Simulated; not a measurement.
**Ta-Au-Au-Ta stack of (111) layers: electron–phonon coupling and resistivity**

The plan: relax Ta-Au-Au-Ta stack of (111) layers, check its phonons, and, if the lattice is stable, compute its Eliashberg function and ρ(T).

Method: DFT LDA, scalar-relativistic, plane waves, PAW; PAW set soft_1.

## Step 1: Set-up

The cell holds 4 atoms: 2 Ta and 2 Au. Its edges and angles: a = 2.885 Å, b = 2.885 Å, c = 18.067 Å, α = 90.0°, β = 90.0°, γ = 120.0°. Vacuum lies along c.

## Step 2: A first look on a coarse mesh

One cheap point first: pressure, gap and cost.

The input, input.yaml:

```yaml
crystal:
  lattice:
    - [2.885, 0.0, 0.0]
    - [-1.4425, 2.49848, 0.0]
    - [0.0, 0.0, 18.06677]
  atoms:
    - { symbol: Ta, position: [0.0, 0.0, 0.30442635] }
    - { symbol: Au, position: [0.33333333, 0.66666667, 0.43480878] }
    - { symbol: Au, position: [0.66666667, 0.33333333, 0.56519122] }
    - { symbol: Ta, position: [0.0, 0.0, 0.69557365] }
  periodic: [true, true, false]
kpoints:
  mp_grid: { grid: [9, 9, 1] }
hamiltonian:
  xc: lda
  pseudopotentials: { kind: paw, paw: { folder: soft_1 }, xc_functional: pbe }
scf:
  occupations: { method: gaussian, width: 0.1 }
output:
  forces: true
  stress: true
  eigenvalues: true
```

Started as:

```sh
dft run input.yaml --threads 4 --pin off --max-ram 12288MiB --backend cpu --events-out ev --progress --plain --runs-dir out
```

Numbers of over 12 decimals in the logs are rounded to 6 here.

The log of the run:

```text
[the first part of the log is left out]
Fermi energy:    -5.550506 eV
--- Per-component energies (eV) ---
  E_band       = -2281.321404
  E_kinetic    = 1938.537205
  E_local      = -346150.508035  (includes V_loc(G=0)·N_el)
  E_nonlocal   = 196.312389
  E_hartree    = 171868.760608
  E_xc         = -1062.683766
  E_vxc        = -987.424517  (∫ρ·V_xc dr)
  E_paw        = -35008.871838  (= ΣΔE_a)
  E_vpaw       = -1015.833637  (= ΣTr[D̂ρ^β])
  E_aug_tail   = 0.003300  (compensation charges beyond the density's cutoff)
  E_ewald      = 163120.316757
  E_core_change = 1.563486  (= ΣΔE_core)
  E_smearing   = -0.024235  (= −TS)
  E_closure    = -0.000000  (closes the sum)
  Σ components = -45096.594129   (vs F -45096.594129, Δ=0.00e0)
--- Forces (eV/Å), atoms counted from 1 ---
  atom   1  Ta     0.00000000     0.00000000     0.50584088
  atom   2  Au    -0.00000000     0.00000000    -0.64502454
  atom   3  Au     0.00000000    -0.00000000     0.64502454
  atom   4  Ta    -0.00000000    -0.00000000    -0.50584088
  max |Σ_I F_I| component: 1.11e-16 eV/Å
--- 2D stress c σ (N/m, compression-positive) ---
      -12.484800       0.000000       0.000000
        0.000000     -12.484800       0.000000
        0.000000       0.000000       0.000000
  P = ½ c Tr σ = -12.4848 N/m
--- Band table (eV; the first three rows and the last of 12) ---
  k-point 0: bands = ["-111.8534", "-111.8474", "-73.4464", "-73.4464", "-63.1823", "-63.0718", "-62.9700", "-62.9700", "-62.9530", "-62.9530", "-40.1294", "-40.1293", "-39.2799", "-39.2799", "-39.2799", "-39.2799", "-15.3327", "-13.8483", "-12.3367", "-12.0487", "-10.6261", "-10.6261", "-10.5695", "-10.5695", "-10.4258", "-9.4051", "-9.4051", "-8.7987", "-8.7987", "-8.5345", "-6.8193", "-5.7983", "-5.4446", "-4.7146", "-4.7146", "-4.7024", "-4.7024", "-1.6286", "-1.6286"]
  k-point 1: bands = ["-111.8523", "-111.8466", "-73.4360", "-73.4360", "-63.1775", "-63.0737", "-62.9883", "-62.9757", "-62.9725", "-62.9574", "-40.1111", "-40.1110", "-39.4105", "-39.4105", "-39.3095", "-39.3095", "-14.9512", "-13.4762", "-12.0586", "-11.7171", "-10.7745", "-10.7169", "-10.5689", "-10.3872", "-10.3745", "-9.6180", "-9.4761", "-8.9178", "-8.7848", "-8.2640", "-6.2258", "-5.7622", "-5.5764", "-5.1287", "-5.0810", "-4.2759", "-4.2583", "-1.8858", "-1.7722"]
  k-point 2: bands = ["-111.8495", "-111.8448", "-73.4096", "-73.4096", "-63.1653", "-63.0834", "-63.0309", "-63.0205", "-62.9899", "-62.9686", "-40.0646", "-40.0645", "-39.7313", "-39.7313", "-39.3838", "-39.3838", "-13.9669", "-12.6695", "-11.8058", "-11.2672", "-11.1376", "-10.8876", "-10.4909", "-10.1149", "-9.7267", "-9.6187", "-9.3619", "-8.7691", "-8.5641", "-7.8909", "-5.9897", "-5.9626", "-5.8915", "-5.2733", "-4.8336", "-3.0113", "-2.9891", "-2.1767", "-2.1197"]
  k-point 11: bands = ["-111.8415", "-111.8415", "-73.3458", "-73.3458", "-63.1258", "-63.1258", "-63.0961", "-63.0643", "-63.0588", "-63.0588", "-40.0219", "-40.0219", "-40.0187", "-40.0187", "-39.9512", "-39.9511", "-11.8462", "-11.7934", "-11.7934", "-11.0133", "-10.9405", "-10.9405", "-10.8509", "-9.4891", "-9.4891", "-9.4036", "-6.1782", "-6.1782", "-5.7924", "-5.7924", "-5.7719", "-5.7719", "-5.5470", "-5.5470", "-3.9750", "-3.3864", "-2.1341", "-2.1341", "-0.6459"]
```

Wall time 3.3 s (4 threads of Arm Neoverse V1, shared host); peak memory 0.62 GiB.

This step gave:

- metallic on mesh: yes
- gap on the k-mesh: 0 eV

## Step 3: Rough relaxation

The start is far from rest, so a relaxation with loose thresholds does the first part.

Edit input.yaml of step 2 so:

```diff
@@ -22 +22,6 @@
   eigenvalues: true
+relax:
+  adjacent_minimum: "off"
+  f_tol: 0.05
+  max_steps: 80
+  cell: { stress_2d_tol: 0.02 }
```

The log of the run:

```text
Warning: crystal.periodic: the lattice vector that does not repeat stood 0.000° off the slab's normal, 18.067 Å along it as the deck builds it. The run solves the slab on a vector along the normal, 37.934 Å long, with every atom where it was (on the deck's vector they left 11.00 Å outside them, and the widest stretch free of ions among them is 2.36 Å). A fractional position that the run reports is one of the run's ce [...]
[...]
crystal.periodic: the lattice vector that does not repeat stood 0.000° off the slab's normal, 18.067 Å along it as the deck builds it. The run solves the slab on a vector along the normal, 37.934 Å long, with every atom where it was (on the deck's vector they left 11.00 Å outside them, and the widest stretch free of ions among them is 2.36 Å). A fractional position that the run reports is one of the run's cell, which [...]
[...]
Crystal: 4 atoms, lattice volume = 273.429 Å³
Basis set: ecut = 420 eV, 5347 PW (Γ)
Bands: 39, of which v1, the nominal top of the filled ones, is band 32 counted from 1 (31 counted from 0)
Symmetry: 12 space group operations
[...]
k-points: 12 of 81
[...]
SCF iter   1: F=—  HF=-45101.468091 eV  |F-HF|=—  |Δ(HF+E_count)|=         —  Δρ=7.65e-2  dr2=8.25e1  ethr=3.10e-3  ⟨swp⟩=15.0  Hψ=3411  notcnv=0
[...]
SCF iter  11: F=-45096.594129 eV  HF=-45096.594129 eV  |F-HF|=2.68e-8  |Δ(HF+E_count)|=   1.32e-7  Δρ=3.29e-6  dr2=5.34e-8  ethr=1.56e-10  ⟨swp⟩=20.9  Hψ=3234  notcnv=0
SCF 1 converged in 11 iterations: F = -45096.594129 eV  dr2 = 5.34e-8
[...]
relax step   1: F+E_penalty+E_count = -45096.59412946 eV  Δ(F+E_penalty+E_count) = +0.000e0 eV  max|allowed force component| = 6.450e-1 eV/Å  Δτ_max = 0.0000 Å  P = -12.485 N/m  Ω = 273.429 Å³  fix = [c, alpha, beta]  reactions: c -0.000 N/m  (11 SCF iters, dr2 threshold 1.00e-7 eV, accepted)
Crystal: 4 atoms, lattice volume = 247.420 Å³
Basis set: ecut = 420 eV, 4861 PW (Γ)
[...]
SCF iter   1: F=—  HF=-45096.660325 eV  |F-HF|=—  |Δ(HF+E_count)|=         —  Δρ=1.62e-2  dr2=4.23e0  ethr=3.10e-3  ⟨swp⟩=16.5  Hψ=3091  notcnv=0
[...]
SCF iter  10: F=-45096.296161 eV  HF=-45096.296161 eV  |F-HF|=1.46e-10  |Δ(HF+E_count)|=   4.16e-9  Δρ=3.03e-7  dr2=3.78e-10  ethr=5.63e-12  ⟨swp⟩=3.2  Hψ=1693  notcnv=0
SCF 2 converged in 10 iterations: F = -45096.296161 eV  dr2 = 3.78e-10
relax step   2: F+E_penalty+E_count = -45096.29616082 eV  Δ(F+E_penalty+E_count) = +2.980e-1 eV  max|allowed force component| = 2.075e0 eV/Å  Δτ_max = 0.1194 Å  P = +21.339 N/m  Ω = 247.420 Å³  energy of the carried Pulay correction = +1.322e-3 eV  fix = [c, alpha, beta]  (10 SCF iters, dr2 threshold 4.00e-7 eV, rejected (line search))
Crystal: 4 atoms, lattice volume = 261.674 Å³
Basis set: ecut = 420 eV, 5167 PW (Γ)
iter 1 solved again at ethr=2.70e-3 eV; its pass at ethr=3.10e-3 eV (dr2=1.73e0 eV) is discarded
[...]
SCF iter  13: F=-45096.778951 eV  HF=-45096.778951 eV  |F-HF|=1.89e-10  |Δ(HF+E_count)|=  1.09e-10  Δρ=1.75e-8  dr2=9.08e-13  ethr=1.00e-12  ⟨swp⟩=35.1  Hψ=3841  notcnv=0
SCF 3 converged in 13 iterations: F = -45096.778951 eV  dr2 = 9.08e-13
relax step   3: F+E_penalty+E_count = -45096.77895130 eV  Δ(F+E_penalty+E_count) = -1.848e-1 eV  max|allowed force component| = 8.649e-2 eV/Å  Δτ_max = 0.0473 Å  P = -3.435 N/m  Ω = 261.674 Å³  energy of the carried Pulay correction = +5.816e-4 eV  fix = [c, alpha, beta]  reactions: c -0.000 N/m  (13 SCF iters, accepted)
[...]
relax step   4: F+E_penalty+E_count = -45096.79071281 eV  Δ(F+E_penalty+E_count) = -1.176e-2 eV  max|allowed force component| = 6.660e-2 eV/Å  Δτ_max = 0.0410 Å  P = -1.445 N/m  Ω = 258.518 Å³  energy of the carried Pulay correction = +7.422e-4 eV  fix = [c, alpha, beta]  reactions: c -0.000 N/m  (8 SCF iters, dr2 threshold 4.00e-7 eV, accepted)
[...]
relax step   5: F+E_penalty+E_count = -45096.79282295 eV  Δ(F+E_penalty+E_count) = -2.110e-3 eV  max|allowed force component| = 2.082e-2 eV/Å  Δτ_max = 0.0136 Å  P = +0.617 N/m  Ω = 256.714 Å³  energy of the carried Pulay correction = +8.348e-4 eV  fix = [c, alpha, beta]  reactions: c +0.000 N/m  (6 SCF iters, dr2 threshold 4.00e-7 eV, accepted)
[...]
relax step   6: F+E_penalty+E_count = -45096.79316120 eV  Δ(F+E_penalty+E_count) = -3.382e-4 eV  max|allowed force component| = 2.404e-3 eV/Å  Δτ_max = 0.0035 Å  P = +0.018 N/m  Ω = 257.191 Å³  energy of the carried Pulay correction = +8.103e-4 eV  fix = [c, alpha, beta]  reactions: c +0.000 N/m  (5 SCF iters, dr2 threshold 3.27e-7 eV, accepted)
[...]
SCF iter   8: F=-45096.792359 eV  HF=-45096.792359 eV  |F-HF|=3.64e-10  |Δ(HF+E_count)|=  9.46e-11  Δρ=1.90e-8  dr2=1.62e-12  ethr=1.00e-12  ⟨swp⟩=15.2  Hψ=3452  notcnv=0
SCF 7 converged in 8 iterations: F = -45096.792359 eV  dr2 = 1.62e-12
relax step   7: F+E_penalty+E_count = -45096.79235885 eV  Δ(F+E_penalty+E_count) = +8.023e-4 eV  max|allowed force component| = 2.527e-3 eV/Å  Δτ_max = 0.0000 Å  P = +0.016 N/m  Ω = 257.191 Å³  fix = [c, alpha, beta]  reactions: c +0.000 N/m  stress off target by 1.58e-2 N/m on what of the cell is left free  SCF on the basis re-selected at this cell (its energy is not comparable with the rows above)  (8 SCF iters)
basis re-selected at this cell: Δ(F+E_penalty+E_count) = +8.023e-4 eV, ΔP = -0.002 N/m vs the last step (what re-selecting the basis moved, of the pressure what is left beyond the Pulay correction that the steps carried, after the strain that the cell walked since its last selection, with what the two solves' SCF thresholds leave and, on support functions, any second-order correction that the steps lacked; it is no m [...]
SCF converged after 8 iterations
Free energy (F): -45096.792359 eV
[...]
Internal energy: -45096.776346 eV  (E = F + TS)
E sigma→0 (E₀):  -45096.784352 eV
Entropy (-TS):   -0.016013 eV (-4.003 meV/atom)
Fermi energy:    -5.728730 eV
[...]
--- Forces (eV/Å), atoms counted from 1 ---
  atom   1  Ta     0.00000000    -0.00000000    -0.00252693
  atom   2  Au     0.00000000    -0.00000000     0.00217995
  atom   3  Au    -0.00000000     0.00000000    -0.00217995
  atom   4  Ta    -0.00000000     0.00000000     0.00252693
  max |Σ_I F_I| component: 2.31e-18 eV/Å
--- 2D stress c σ (N/m, compression-positive) ---
        0.015803      -0.000000       0.000000
       -0.000000       0.015803      -0.000000
        0.000000      -0.000000       0.000000
  P = ½ c Tr σ = 0.0158 N/m
--- Band table (eV; the first three rows and the last of 12) ---
  k-point 0: bands = [... 28 lower, -9.1281, -9.0285, -7.4020, -6.0289, -5.6944, -4.8696, -4.8696, -4.8605, ... 3 higher]
  k-point 1: bands = [... 28 lower, -9.1371, -8.7019, -6.6802, -5.9893, -5.8142, -5.3398, -5.3017, -4.3748, ... 3 higher]
  k-point 2: bands = [... 28 lower, -8.9509, -8.2860, -6.2645, -6.2151, -6.1977, -5.4741, -5.0688, -2.9497, ... 3 higher]
  k-point 11: bands = [... 28 lower, -5.9211, -5.9211, -5.9014, -5.9014, -5.7419, -5.7419, -3.8570, -3.3465, ... 3 higher]
--- Relaxed structure (6 steps of the walk, 5 accepted, 1 SCFs on fresh bases) ---
  F+E_penalty+E_count = -45096.79235885 eV   max|allowed force component| = 2.527e-3 eV/Å   (the final SCF, on the basis selected at the relaxed cell)
  cell:  # Å, volume = 257.1911 Å³
    - [2.798021, 0.0, 0]
    - [-1.399010, 2.423157, 0]
    - [0, 0, 37.933537]
  atoms:
    - { symbol: Ta, position: [-2.447499910657187e-18, 0, 0.143538] }
    - { symbol: Au, position: [0.333333, 0.666667, 0.205321] }
    - { symbol: Au, position: [0.666667, 0.333333, 0.270953] }
    - { symbol: Ta, position: [2.4474999106571867e-18, 0, 0.332736] }
```

Elapsed: 23 s, on 4 threads; peak memory 0.63 GiB; 84 s of CPU time.

Relaxation path:

```
step  energy less that of the first step (eV)  largest force component (eV/Å)  volume (Å³)
   1                                   0.0000                          0.6450       273.43
   2                                   0.2980                          2.0750       247.42
   3                                  -0.1848                          0.0865       261.67
   4                                  -0.1966                          0.0666       258.52
   5                                  -0.1987                          0.0208       256.71
   6                                  -0.1990                          0.0024       257.19
  7*                                  -0.1982                          0.0025       257.19
```

Relaxation steps marked * repeat the geometry before them on a plane-wave basis chosen anew for their cell, so energy and pressure can jump there. Relaxation step 2 was tried and not accepted.

Forces are held to the 12 operations that the run works with; a distortion that breaks them can't arise in this run.

```
cell as run  before  after  change
      a (Å)   2.885  2.798  -3.0 %
      b (Å)   2.885  2.798  -3.0 %
```

The atoms that moved most (Å, along periodic axes as changes of fractional coordinates times the final cell, across vacuum about the mean position):

```
atom     dx     dy      dz  length
 Au2  0.000  0.000  -0.067   0.067
 Au3  0.000  0.000   0.067   0.067
 Ta4  0.000  0.000   0.055   0.055
 Ta1  0.000  0.000  -0.055   0.055
```

Final coordinates:

```xyz
4
Lattice="2.7980 0.0000 0.0000 -1.3990 2.4232 0.0000 0.0000 0.0000 37.9335" Properties=species:S:1:pos:R:3
Ta    0.0000    0.0000    5.4449
Au    0.0000    1.6154    7.7886
Au    1.3990    0.8077   10.2782
Ta    0.0000    0.0000   12.6218
```

The relaxation ends with a largest force component of 0.0025 eV/Å.

## Step 4: Relaxation

Lattice constant and positions set the bands and the force constants, so the cell is relaxed first.

input.yaml, the sections that differ from step 3:

```yaml
crystal:
  lattice:
    - [2.7980208685, 0.0, 0.0]
    - [-1.3990104342, 2.4231571524, 0.0]
    - [0.0, 0.0, 37.9335366104]
  atoms:
    - { symbol: Ta, position: [0.0, 0.0, 0.1435384625] }
    - { symbol: Au, position: [0.3333333333, 0.6666666667, 0.2053210528] }
    - { symbol: Au, position: [0.6666666667, 0.3333333333, 0.2709532842] }
    - { symbol: Ta, position: [0.0, 0.0, 0.3327358745] }
  periodic: [true, true, false]
kpoints:
  mp_grid: { grid: [12, 12, 1] }
relax:
  adjacent_minimum: "off"
  f_tol: 0.005
  max_steps: 80
  cell: { stress_2d_tol: 0.02 }
# hamiltonian, scf, output: as in step 3
```

The log of the run:

```text
[the first part of the log is left out]
  E_aug_tail   = 0.003238  (compensation charges beyond the density's cutoff)
  E_ewald      = 170819.009353
  E_core_change = 1.563486  (= ΣΔE_core)
  E_smearing   = -0.009745  (= −TS)
  E_closure    = 0.000000  (closes the sum)
  Σ components = -45096.786332   (vs F -45096.786332, Δ=0.00e0)
--- Forces (eV/Å), atoms counted from 1 ---
  atom   1  Ta    -0.00000000     0.00000000     0.00028734
  atom   2  Au     0.00000000     0.00000000     0.00037498
[...]
--- Band table (eV; the first three rows and the last of 19) ---
[...]
--- Relaxed structure (5 steps of the walk, 4 accepted, 1 SCFs on fresh bases) ---
[...]
cell:  # Å, volume = 260.7562 Å³
    - [2.817347, -2.906689170046979e-11, 0]
    - [-1.408673, 2.439894, 0]
    - [0, 0, 37.9335366104]
  atoms:
    - { symbol: Ta, position: [1.412667476967985e-18, 1.4126674769679878e-18, 0.144946] }
    - { symbol: Au, position: [0.333333, 0.666667, 0.205757] }
    - { symbol: Au, position: [0.666667, 0.333333, 0.270518] }
    - { symbol: Ta, position: [-1.4126674769679847e-18, -1.4126674769679878e-18, 0.331328] }
[key lines of the parts left out:]
P = ½ c Tr σ = -0.0001 N/m
```

The job ended after 29 s (4 threads; peak memory 0.68 GiB).

Step by step:

```
step  energy less that of the first step (eV)  largest force component (eV/Å)  volume (Å³)
   1                                   0.0000                          0.1460       257.19
   2                                   0.0008                          0.2470       262.66
   3                                  -0.0124                          0.0422       261.33
   4                                  -0.0130                          0.0227       260.67
   5                                  -0.0131                          0.0003       260.76
   6                                  -0.0133                          0.0004       260.76
```

The log counts 1 steps on a newly chosen plane-wave basis, not all of them marked here; energy and pressure can jump at such steps. Relaxation step 2 was tried and not accepted.

```
cell as run  before  after  change
      a (Å)   2.798  2.817  +0.7 %
      b (Å)   2.798  2.817  +0.7 %
```

The atoms that moved most (Å, along periodic axes as changes of fractional coordinates times the final cell, across vacuum about the mean position):

```
atom     dx     dy      dz  length
 Ta4  0.000  0.000  -0.053   0.053
 Ta1  0.000  0.000   0.053   0.053
 Au2  0.000  0.000   0.017   0.017
 Au3  0.000  0.000  -0.017   0.017
```

The relaxed structure:

```cif
data_structure
_symmetry_space_group_name_H-M 'P 1'
_symmetry_Int_Tables_number 1
_cell_length_a 2.8173
_cell_length_b 2.8173
_cell_length_c 37.9335
_cell_angle_alpha 90.000
_cell_angle_beta 90.000
_cell_angle_gamma 120.000
_cell_volume 260.76
loop_
_atom_site_label
_atom_site_type_symbol
_atom_site_fract_x
_atom_site_fract_y
_atom_site_fract_z
_atom_site_occupancy
Ta1 Ta 0.00000 0.00000 0.14495 1
Au2 Au 0.33333 0.66667 0.20576 1
Au3 Au 0.66667 0.33333 0.27052 1
Ta4 Ta 0.00000 0.00000 0.33133 1
```

The relaxation ends with a largest force component of 3.8e-4 eV/Å.

## Step 5: Tight relaxation

Residual forces and stress shift phonon frequencies, so the cell is relaxed again, with tight thresholds and the mesh and smearing of this input.

input.yaml, the sections that differ from step 4:

```yaml
crystal:
  lattice:
    - [2.8173469913, 0.0, 0.0]
    - [-1.4086734956, 2.4398940657, 0.0]
    - [0.0, 0.0, 37.9335366104]
  atoms:
    - { symbol: Ta, position: [0.0, 0.0, 0.1449462872] }
    - { symbol: Au, position: [0.3333333333, 0.6666666667, 0.205756798] }
    - { symbol: Au, position: [0.6666666667, 0.3333333333, 0.270517539] }
    - { symbol: Ta, position: [0.0, 0.0, 0.3313280498] }
  periodic: [true, true, false]
scf:
  occupations: { method: methfessel_paxton, width: 0.2 }
relax:
  adjacent_minimum: "off"
  f_tol: 0.001
  max_steps: 60
  cell: { stress_2d_tol: 0.002 }
# kpoints, hamiltonian, output: as in step 4
```

The log of the run:

```text
[the first part of the log is left out]
  E_aug_tail   = 0.003238  (compensation charges beyond the density's cutoff)
  E_ewald      = 170863.010458
  E_core_change = 1.563486  (= ΣΔE_core)
  E_smearing   = 0.013094  (= −TS)
  E_closure    = 0.000000  (closes the sum)
  Σ components = -45096.776455   (vs F -45096.776455, Δ=0.00e0)
--- Forces (eV/Å), atoms counted from 1 ---
  atom   1  Ta    -0.00000000    -0.00000000    -0.00014964
  atom   2  Au    -0.00000000     0.00000000     0.00010997
[...]
-0.000000      -0.000000      -0.000000
  P = ½ c Tr σ = -0.0003 N/m
--- Band table (eV; the first three rows and the last of 19) ---
[...]
--- Relaxed structure (4 steps of the walk, 3 accepted, 1 SCFs on fresh bases) ---
[...]
cell:  # Å, volume = 260.7052 Å³
    - [2.817072, -2.8864685568816446e-11, 0]
    - [-1.408536, 2.439656, 0]
    - [0, 0, 37.9335366104]
  atoms:
    - { symbol: Ta, position: [0, 0, 0.144955] }
    - { symbol: Au, position: [0.333333, 0.666667, 0.205767] }
    - { symbol: Au, position: [0.666667, 0.333333, 0.270507] }
    - { symbol: Ta, position: [0, 0, 0.331319] }
```

Run time: 25 s. Hardware: 4 threads; peak memory 0.68 GiB; 97 s of CPU time.

Little changed from the start: no atom moved by 0.005 Å and no cell edge by 0.1 %.

(Part 1 of 4 ends here.)

[Logs are printed without paths, hosts, clocks, repeated set-up lines and the standing remarks that a program may print on its own settings, such as how far it seeks lower states.]

[Hosts, paths, dates, database ids (printed as entryN), source tags and the programs' standing remarks are cut or masked in the printed files.]
